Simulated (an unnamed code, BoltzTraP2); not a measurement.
# LiTlCl2 (invented, CuAu-ordered zincblende type): band edges, effective masses and transport

Aim: where do the bands of LiTlCl2 (invented, CuAu-ordered zincblende type) have their extrema, how heavy are electrons and holes, and what Seebeck coefficient follows?

Main program and level: unnamed code; DFT PBEsol, scalar-relativistic, plane waves, PAW.

Most raw output is cut from this account.

## Step 1: The starting structure

It takes space group P-4m2 (No. 115, tetragonal). Conventional cell: a = 4.513 Å, b = 4.513 Å, c = 6.382 Å, α = 90.00°, β = 90.00°, γ = 90.00°. Li has 4 Cl at 2.76 Å nearest. Nearest to Tl lie 4 Cl at 2.76 Å. Nearest to Cl lie 2 Li at 2.76 Å and 2 Tl at 2.76 Å. Farther neighbours and most contacts between anions are not listed.

As a file:

```cif
data_structure
_symmetry_space_group_name_H-M 'P-4m2'
_symmetry_Int_Tables_number 115
_cell_length_a 4.5129
_cell_length_b 4.5129
_cell_length_c 6.3823
_cell_angle_alpha 90.000
_cell_angle_beta 90.000
_cell_angle_gamma 90.000
_cell_volume 129.99
loop_
_atom_site_label
_atom_site_type_symbol
_atom_site_symmetry_multiplicity
_atom_site_Wyckoff_symbol
_atom_site_fract_x
_atom_site_fract_y
_atom_site_fract_z
_atom_site_occupancy
Li1 Li 1 a 0.00000 0.00000 0.00000 1
Tl1 Tl 1 c 0.50000 0.50000 0.50000 1
Cl1 Cl 2 g 0.00000 0.50000 0.25000 1
```

## Step 2: A first look on a coarse mesh

A coarse mesh with broad smearing shows cheaply whether there is a gap and how far the cell is from rest. The later settings follow from it.

Contents of input.yaml:

```yaml
crystal:
  lattice:
    - [4.51294, 0.0, 0.0]
    - [0.0, 4.51294, 0.0]
    - [0.0, 0.0, 6.38226]
  atoms:
    - { symbol: Li, position: [0.0, 0.0, 0.0] }
    - { symbol: Tl, position: [0.5, 0.5, 0.5] }
    - { symbol: Cl, position: [0.0, 0.5, 0.25] }
    - { symbol: Cl, position: [0.5, 0.0, 0.75] }
kpoints:
  mp_grid: { grid: [4, 4, 4] }
hamiltonian:
  xc: pbesol
scf:
  occupations: { method: gaussian, width: 0.1 }
output:
  forces: true
  stress: true
  eigenvalues: true
```

On the command line:

```
$ dft run input.yaml --threads 2 --pin off --max-ram 5120MiB --backend cpu --events-out ev --progress --plain --runs-dir out
```

It took 1.3 s on 2 threads of Intel Xeon 6975P-C (Granite Rapids), shared host; peak memory 0.39 GiB; 2.3 s of CPU time.

A gap read on the k-mesh alone can miss the band edges.

This step gave:

| Property | Result |
| --- | --- |
| free energy | -13624.6094 eV |
| pressure | 2.059 GPa |
| energy per atom | -3406.1523 eV |
| volume per atom | 32.50 Å³ |
| VBM k | -0.5, -0.5, -0.5 |
| CBM k | 0, 0, -0.5 |
| gap on the ground-state mesh | 2.111 eV |
| direct gap on the ground-state mesh | 2.895 eV |

Force by atom:

```tsv
atom	x (eV/Å)	y (eV/Å)	z (eV/Å)	size
Li1	0.00	0.00	0.00	0.00
Tl2	0.00	0.00	0.00	0.00
Cl3	0.00	0.00	-1.56	1.56
Cl4	0.00	0.00	1.56	1.56
```

The cell starts compressed (2.1 GPa), and the mesh shows a gap of 2.11 eV.

## Step 3: Rough relaxation

The start is far from rest, so a rough relaxation on the coarse mesh comes first.

input.yaml: that of step 2 with these lines changed.

```diff
@@ -20 +20,6 @@
   eigenvalues: true
+relax:
+  adjacent_minimum: "off"
+  f_tol: 0.05
+  max_steps: 80
+  cell: { stress_tol: 0.5 }
```

Wall time 9.1 s (2 threads); peak memory 0.41 GiB.

The steps of the relaxation:

```tsv
step	energy less that of the first step (eV)	largest force component (eV/Å)	pressure (GPa)	volume (Å³)
1	0.0000	1.5641	2.06	129.99
2	-0.4705	0.8390	-0.05	132.25
3	-0.7160	0.2823	-0.75	127.81
4	-0.7711	0.1851	-0.19	118.84
5	-0.7792	0.0179	-0.18	119.85
6	-0.7808	0.0104	-0.07	119.12
7*	-0.7802	0.0104	-0.07	119.12
```

Relaxation steps marked * repeat the geometry before them on a plane-wave basis chosen anew for their cell, so energy and pressure can jump there.

Forces are held to the 8 operations that the run works with; a distortion that breaks them can't arise in this run.

```tsv
conventional cell, symmetrised	before	after	change
a (Å)	4.513	4.318	-4.3 %
b (Å)	4.513	4.318	-4.3 %
c (Å)	6.382	6.389	+0.1 %
volume (Å³/atom)	32.50	29.78	-8.4 %
```

The atoms that moved most (Å, as changes of fractional coordinates times the final cell):

```tsv
atom	dx	dy	dz	length
Cl3	0.000	0.000	-0.499	0.499
Cl4	0.000	0.000	0.499	0.499
```

This step gave:

```
free energy                         : -13625.3896 eV
pressure                            : -0.07356 GPa
energy per atom                     : -3406.3474 eV
volume per atom                     : 29.78 Å³
CBM k                               : 0.25, -0.5, 0
gap on the ground-state mesh        : 3.032 eV
direct gap on the ground-state mesh : 3.214 eV
```

The relaxation ends with a largest force component of 0.010 eV/Å and a pressure of -0.07 GPa.

## Step 4: Relaxation

Gaps and masses hang on the geometry, which is therefore relaxed at this level first.

Contents of input.yaml:

```yaml
crystal:
  lattice:
    - [4.3179040589, 0.0, 0.0]
    - [0.0, 4.3179040589, 0.0]
    - [0.0, 0.0, 6.3889155071]
  atoms:
    - { symbol: Li, position: [0.0, 0.0, 0.0] }
    - { symbol: Tl, position: [0.5, 0.5, 0.5] }
    - { symbol: Cl, position: [0.0, 0.5, 0.1718882099] }
    - { symbol: Cl, position: [0.5, 0.0, 0.8281117901] }
kpoints:
  mp_grid: { grid: [6, 6, 4] }
hamiltonian:
  xc: pbesol
scf:
  occupations: { method: gaussian, width: 0.02 }
output:
  forces: true
  stress: true
  eigenvalues: true
  write_density: true
  write_potential: true
  elf: true
  volumetric_format: npy
relax:
  adjacent_minimum: "off"
  f_tol: 0.005
  max_steps: 80
  cell: { stress_tol: 0.05 }
```

Elapsed: 10 s, on 2 threads; peak memory 0.45 GiB; 20 s of CPU time.

The steps of the relaxation:

```tsv
step	energy less that of the first step (eV)	largest force component (eV/Å)	pressure (GPa)	volume (Å³)
1	0.0000	0.0101	-0.07	119.12
2	-0.0015	0.0004	-0.03	118.84
3	-0.0098	0.0343	0.14	116.64
4	-0.0104	0.0103	0.07	116.54
5	-0.0105	0.0037	0.01	116.87
6*	-0.0104	0.0038	0.01	116.87
```

Relaxation steps marked * repeat the geometry before them on a plane-wave basis chosen anew for their cell, so energy and pressure can jump there.

Forces are held to the 8 operations that the run works with; a distortion that breaks them can't arise in this run.

```tsv
conventional cell, symmetrised	before	after	change
a (Å)	4.318	4.147	-4.0 %
b (Å)	4.318	4.147	-4.0 %
c (Å)	6.389	6.795	+6.4 %
volume (Å³/atom)	29.78	29.22	-1.9 %
```

The atoms that moved most (Å, as changes of fractional coordinates times the final cell):

```tsv
atom	dx	dy	dz	length
Cl3	0.000	0.000	0.052	0.052
Cl4	0.000	0.000	-0.052	0.052
```

The relaxed structure:

```xyz
4
Lattice="4.1473 0.0000 0.0000 0.0000 4.1473 0.0000 0.0000 0.0000 6.7949" Properties=species:S:1:pos:R:3 pbc="T T T"
Li    0.0000    0.0000    0.0000
Tl    2.0736    2.0736    3.3975
Cl    0.0000    2.0736    1.2199
Cl    2.0736    0.0000    5.5750
```

This step gave:

| Property | Result |
| --- | --- |
| free energy | -13625.4001 eV |
| pressure | 0.01191 GPa |
| energy per atom | -3406.3500 eV |
| volume per atom | 29.22 Å³ |
| CBM k | 0, -0.5, -0.5 |
| gap on the ground-state mesh | 2.876 eV |
| direct gap on the ground-state mesh | 3.049 eV |

ELF in the ac plane at fractional y = 0.500, with atoms of Tl and Cl within 0.2 Å of it. It is the smooth field of the valence electrons, not physical close to the nuclei.

Ten even steps from '_' (0.00) to '@' (0.87), each cell a mean:
```
++++--..______________..==++
::..____________________....
____________________________
____________________________
____________________________
__________........__________
______..::--------::::..____
____::--==============--..__
____--====++==--==++====::__
__..--==++--..__..==++==::__
__..--====::______--++==::__
____::--==--____..--==--..__
......::====::::--==--::....
**++::..::========--::..--++
@@%%**--..::------::..==##%%
@@@@@@##::..........==%%@@@@
##@@@@@@++::______::##@@@@%%
--##@@@@##--____..==%%@@@@**
++%%@@@@##--____..++%%@@@@##
@@@@@@@@**--____..==%%@@@@@@
@@@@@@##==..______::++%%@@@@
%%%%##++..__________::++##%%
```
Columns run along a (4.1 Å), rows up along c (6.8 Å). Atoms in or near the plane, at fractional coordinates: Tl at (0.50, 0.50), Cl at (0.00, 0.18).

Electrostatic potential energy in the ac plane at fractional y = 0.500, with atoms of Tl and Cl within 0.2 Å of it. With pseudopotentials it is smooth inside the atoms' cores, unlike the true potential.

Ten even steps from '_' (-44 eV) to '@' (9 eV), each cell a mean:
```
@@@@@@@@@@@@@@@@@@@@@@@@@@@@
@@@@@@@@@@@@@@@@@@@@@@@@@@@@
@@@@@@@@@@@@@@@@@@@@@@@@@@@@
@@@@@@@@@@@@@@@@@@@@@@@@@@@@
@@@@@@@@@@@@@@@@@@@@@@@@@@@@
@@@@@@@@@@@@@@@@@@@@@@@@@@@@
@@@@@@@@@@%%%%%%%%@@@@@@@@@@
@@@@@@@@%%##**++**##%%@@@@@@
@@@@@@%%##==....::++##%%@@@@
@@@@%%%%==..______..**%%@@@@
@@@@%%##--____..____++%%@@@@
@@@@%%%%==________..**%%@@@@
@@@@@@%%**::____..--##%%@@@@
@@@@@@@@%%**====++##%%@@@@@@
%%%%@@@@@@%%%%##%%%%@@@@%%%%
--++##@@@@@@@@@@@@@@@@%%**==
__..++%%@@@@@@@@@@@@@@##--__
____--##@@@@@@@@@@@@@@**..__
____==%%@@@@@@@@@@@@@@##::__
..::**%%@@@@@@@@@@@@@@%%++::
**##%%@@@@@@@@@@@@@@@@@@%%##
@@@@@@@@@@@@@@@@@@@@@@@@@@@@
```
Columns run along a (4.1 Å; values clipped at the 3rd and 97th percentile), rows up along c (6.8 Å). Atoms in or near the plane, at fractional coordinates: Tl at (0.50, 0.50), Cl at (0.00, 0.18).

Valence density in the ac plane at fractional y = 0.500, with atoms of Tl and Cl within 0.2 Å of it. It is the smooth field of the valence electrons, not physical close to the nuclei.

Values in e/Å³, 22 rows by 14 columns, each cell a mean:
```
0.1 0.1 0.1 0.0 0.0 0.0 0.0 0.0 0.0 0.0 0.0 0.0 0.1 0.1
0.0 0.0 0.0 0.0 0.0 0.0 0.0 0.0 0.0 0.0 0.0 0.0 0.0 0.0
0.0 0.0 0.0 0.0 0.0 0.0 0.0 0.0 0.0 0.0 0.0 0.0 0.0 0.0
0.0 0.0 0.0 0.0 0.0 0.0 0.0 0.0 0.0 0.0 0.0 0.0 0.0 0.0
0.0 0.0 0.0 0.0 0.0 0.0 0.0 0.0 0.0 0.0 0.0 0.0 0.0 0.0
0.0 0.0 0.0 0.0 0.0 0.1 0.1 0.1 0.1 0.1 0.0 0.0 0.0 0.0
0.0 0.0 0.0 0.0 0.1 0.1 0.2 0.2 0.2 0.1 0.1 0.0 0.0 0.0
0.0 0.0 0.0 0.1 0.2 0.4 0.7 0.8 0.6 0.4 0.2 0.1 0.0 0.0
0.0 0.0 0.1 0.2 0.5 1.1 2.0 2.3 1.7 1.0 0.4 0.1 0.0 0.0
0.0 0.0 0.1 0.3 1.1 2.4 4.7 5.5 3.8 2.0 0.7 0.2 0.1 0.0
0.0 0.0 0.1 0.4 1.4 3.3 6.7 7.9 5.3 2.7 0.8 0.3 0.1 0.0
0.0 0.1 0.1 0.3 1.2 2.8 5.4 6.4 4.4 2.3 0.7 0.3 0.1 0.1
0.1 0.1 0.1 0.2 0.7 1.6 3.0 3.4 2.5 1.3 0.5 0.2 0.1 0.1
0.2 0.2 0.2 0.2 0.3 0.6 1.0 1.1 0.8 0.5 0.2 0.2 0.2 0.2
0.6 0.5 0.3 0.2 0.2 0.2 0.3 0.4 0.3 0.2 0.2 0.2 0.4 0.5
1.4 1.2 0.7 0.4 0.2 0.1 0.1 0.1 0.1 0.1 0.2 0.4 0.9 1.3
1.4 1.7 1.2 0.6 0.2 0.1 0.1 0.0 0.1 0.1 0.3 0.7 1.5 1.6
0.4 1.4 1.5 0.7 0.2 0.1 0.0 0.0 0.0 0.1 0.4 0.9 1.7 1.1
1.0 1.6 1.3 0.6 0.2 0.1 0.0 0.0 0.0 0.1 0.3 0.8 1.6 1.4
1.6 1.5 0.9 0.4 0.1 0.1 0.0 0.0 0.0 0.1 0.2 0.5 1.2 1.6
0.8 0.7 0.4 0.2 0.1 0.0 0.0 0.0 0.0 0.0 0.1 0.2 0.5 0.8
0.3 0.3 0.2 0.1 0.0 0.0 0.0 0.0 0.0 0.0 0.1 0.1 0.2 0.3
```
Columns run along a (4.1 Å), rows up along c (6.8 Å). Atoms in or near the plane, at fractional coordinates: Tl at (0.50, 0.50), Cl at (0.00, 0.18).

## Step 5: Tighter thresholds

The runs that follow take small differences, which need a base closer to rest than an ordinary relaxation gives.

input.yaml, the sections that differ from step 4:

```yaml
crystal:
  lattice:
    - [4.1472811224, 0.0, 0.0]
    - [0.0, 4.1472811224, 0.0]
    - [0.0, 0.0, 6.7949241266]
  atoms:
    - { symbol: Li, position: [0.0, 0.0, 0.0] }
    - { symbol: Tl, position: [0.5, 0.5, 0.5] }
    - { symbol: Cl, position: [0.0, 0.5, 0.1795371458] }
    - { symbol: Cl, position: [0.5, 0.0, 0.8204628542] }
scf:
  occupations: { method: fixed }
relax:
  adjacent_minimum: "off"
  f_tol: 0.001
  max_steps: 60
  cell: { stress_tol: 0.01 }
# kpoints, hamiltonian, output: as in step 4
```

Elapsed: 6.8 s, on 2 threads; peak memory 0.43 GiB; 13 s of CPU time.

Little changed from the start: no atom moved by 0.005 Å and no cell edge by 0.1 %.

This step gave:

| Property | Result |
| --- | --- |
| pressure | 7.10e-4 GPa |
| volume per atom | 29.24 Å³ |
| gap on the ground-state mesh | 2.878 eV |
| direct gap on the ground-state mesh | 3.051 eV |

Valence density in the ac plane at fractional y = 0.000, with atoms of Li and Cl within 0.2 Å of it. It is the smooth field of the valence electrons, not physical close to the nuclei.

Ten steps, logarithmic in the rise over the least value, from '0' (0.0 e/Å³) to '9' (7.8 e/Å³), each cell a mean:
```
87223344432147
53224566653224
01235666664311
01235652664310
00135665664210
00124566653210
00013455432100
00011233221000
00001111110000
00000000000000
00000000000000
00000000000000
00000000000000
00000000000000
00000000000000
00000000000000
00000000000000
00000000000000
00000000000000
21000000000001
86100111110037
98211222211159
```
Columns run along a (4.1 Å), rows up along c (6.8 Å). Atoms in or near the plane, at fractional coordinates: Li at (0.00, 0.00), Cl at (0.50, 0.82).

Electrostatic potential energy in the ac plane at fractional y = 0.000, with atoms of Li and Cl within 0.2 Å of it. With pseudopotentials it is smooth inside the atoms' cores, unlike the true potential.

Ten even steps from '_' (-41 eV) to '@' (7 eV), each cell a mean:
```
::==##%%@@@@%%##%%@@@@%%**--
++**%%@@%%**----==##@@@@##**
%%%%@@@@##::______--%%@@@@%%
@@@@@@@@**..______::%%@@@@@@
@@@@@@@@**::______--%%@@@@@@
@@@@@@@@%%++::..--**@@@@@@@@
@@@@@@@@@@%%######@@@@@@@@@@
@@@@@@@@@@@@@@@@@@@@@@@@@@@@
@@@@@@@@@@@@@@@@@@@@@@@@@@@@
@@@@@@@@@@@@@@@@@@@@@@@@@@@@
@@@@@@@@@@@@@@@@@@@@@@@@@@@@
@@@@@@@@@@@@@@@@@@@@@@@@@@@@
@@@@@@@@@@@@@@@@@@@@@@@@@@@@
@@@@@@@@@@@@@@@@@@@@@@@@@@@@
@@@@@@@@@@@@@@@@@@@@@@@@@@@@
@@@@@@@@@@@@@@@@@@@@@@@@@@@@
@@@@@@@@@@@@@@@@@@@@@@@@@@@@
@@@@@@@@@@@@@@@@@@@@@@@@@@@@
@@@@@@@@@@@@@@@@@@@@@@@@@@@@
####%%@@@@@@@@@@@@@@@@@@%%##
--==##@@@@@@@@@@@@@@@@%%**==
..--**%%@@@@@@@@@@@@@@%%++::
```
Columns run along a (4.1 Å; values clipped at the 3rd and 97th percentile), rows up along c (6.8 Å). Atoms in or near the plane, at fractional coordinates: Li at (0.00, 0.00), Cl at (0.50, 0.82).

ELF in the ac plane at fractional y = 0.000, with atoms of Li and Cl within 0.2 Å of it. It is the smooth field of the valence electrons, not physical close to the nuclei.

Ten even steps from '_' (0.02 × 1e-1) to '@' (9.79 × 1e-1), each cell a mean:
```
@@##__::##%%%%%%%%%%++..::%%
==....++%%%%%%%%%%%%%%==__::
____==##%%%%##**##%%%%##::__
__..**%%%%%%==::**%%%%##==__
__..++##%%%%**++##%%%%##==__
__..==**%%%%%%%%%%%%##**--__
____--++##%%%%%%%%##**==..__
____..::==++******++--::____
________..::::--::::..______
____________________________
____________________________
____________________________
____________________________
____________________________
____________________________
____________________________
____________________________
____________________________
____________________________
..____________..____________
@@**____..::====--::____::##
@@@@..__==****##**++::__==@@
```
Columns run along a (4.1 Å), rows up along c (6.8 Å). Atoms in or near the plane, at fractional coordinates: Li at (0.00, 0.00), Cl at (0.50, 0.82).

## Step 6: Bands over the whole zone

Transport needs the bands over the whole zone. They are solved at fixed density on 14×14×10 points, with empty bands.

Contents of input.yaml:

```yaml
crystal:
  lattice:
    - [4.1474957729, 0.0, 0.0]
    - [0.0, 4.1474957729, 0.0]
    - [0.0, 0.0, 6.798903344]
  atoms:
    - { symbol: Li, position: [0.0, 0.0, 0.0] }
    - { symbol: Tl, position: [0.5, 0.5, 0.5] }
    - { symbol: Cl, position: [0.0, 0.5, 0.1797636241] }
    - { symbol: Cl, position: [0.5, 0.0, 0.8202363759] }
kpoints:
  mp_grid: { grid: [6, 6, 4] }
  band_path:
    path:
      - [[0.0, 0.0, 0.0], [0.0, 0.5, 0.0], [0.5, 0.5, 0.0], [0.0, 0.0, 0.0], [0.0, 0.0, 0.5], [0.0, 0.5, 0.5], [0.5, 0.5, 0.5], [0.0, 0.0, 0.5]]
      - [[0.0, 0.5, 0.0], [0.0, 0.5, 0.5]]
      - [[0.5, 0.5, 0.0], [0.5, 0.5, 0.5]]
    npoints: 8
hamiltonian:
  xc: pbesol
scf:
  occupations: { method: gaussian, width: 0.01 }
  n_extra_bands: 10
output:
  eigenvalues: true
  boltztrap: { nscf_kmesh: [14, 14, 10] }
checkpoint:
  read: start.run
  write: ck
  compress: false
  write_wavefunctions: false
  write_every: 100000
```

Elapsed: 12 s, on 2 threads; peak memory 0.6 GiB.

This step gave:

```yaml
free_energy: -13625.4002 eV
```

Electronic bands along the path, in eV, zero at the Fermi level of the run; v1 is the highest filled band, c1 the lowest empty one:

```tsv
point	v4	v3	v2	v1	c1	c2	c3	c4
Γ	-3.22	-2.62	-2.62	-2.49	2.92	4.50	4.50	4.68
halfway	-3.32	-3.17	-2.66	-1.79	2.27	3.66	4.83	5.39
X	-3.52	-3.16	-2.73	-1.51	1.54	3.76	5.25	5.62
halfway	-3.61	-3.34	-3.10	-1.73	1.57	2.88	4.61	6.12
M	-3.53	-3.52	-3.37	-2.12	1.64	1.64	5.22	5.25
halfway	-3.68	-3.19	-2.92	-1.71	2.37	2.74	4.52	6.62
Γ	-3.22	-2.62	-2.62	-2.49	2.92	4.50	4.50	4.68
halfway	-3.40	-2.68	-2.68	-2.00	2.58	4.44	4.58	4.58
Z	-3.34	-2.76	-2.76	-1.61	2.19	4.38	4.66	4.66
halfway	-3.25	-3.13	-2.73	-1.85	2.52	3.13	4.83	5.30
R	-3.16	-3.12	-2.72	-2.40	1.44	4.18	5.02	5.81
halfway	-3.58	-3.21	-3.17	-1.77	1.79	3.10	4.87	5.43
A	-3.61	-3.61	-3.56	-1.44	2.23	2.23	4.86	5.38
halfway	-3.52	-3.31	-2.84	-1.79	2.78	2.79	4.09	6.08
Z	-3.34	-2.76	-2.76	-1.61	2.19	4.38	4.66	4.66
jump to X	-3.52	-3.16	-2.73	-1.51	1.54	3.76	5.25	5.62
halfway	-3.29	-3.16	-2.73	-1.87	1.49	3.97	5.13	5.68
R	-3.16	-3.12	-2.72	-2.40	1.44	4.18	5.02	5.81
jump to M	-3.53	-3.52	-3.37	-2.12	1.64	1.64	5.22	5.25
halfway	-3.57	-3.57	-3.54	-1.74	1.90	1.90	5.04	5.36
A	-3.61	-3.61	-3.56	-1.44	2.23	2.23	4.86	5.38
```

On this path the gap is indirect, 2.88 eV, with the valence top at A and the conduction bottom at R. The least direct gap is 3.05 eV.

(Part 1 of 2 ends here.)

[Launcher and loader lines and one remark on files are left out of these logs.]

[Logs are printed without paths, hosts, clocks, repeated set-up lines and the standing remarks that a program may print on its own settings, such as how far it seeks lower states.]

[Hosts, paths, dates, database ids (printed as entryN), source tags and the programs' standing remarks are cut or masked in the printed files.]
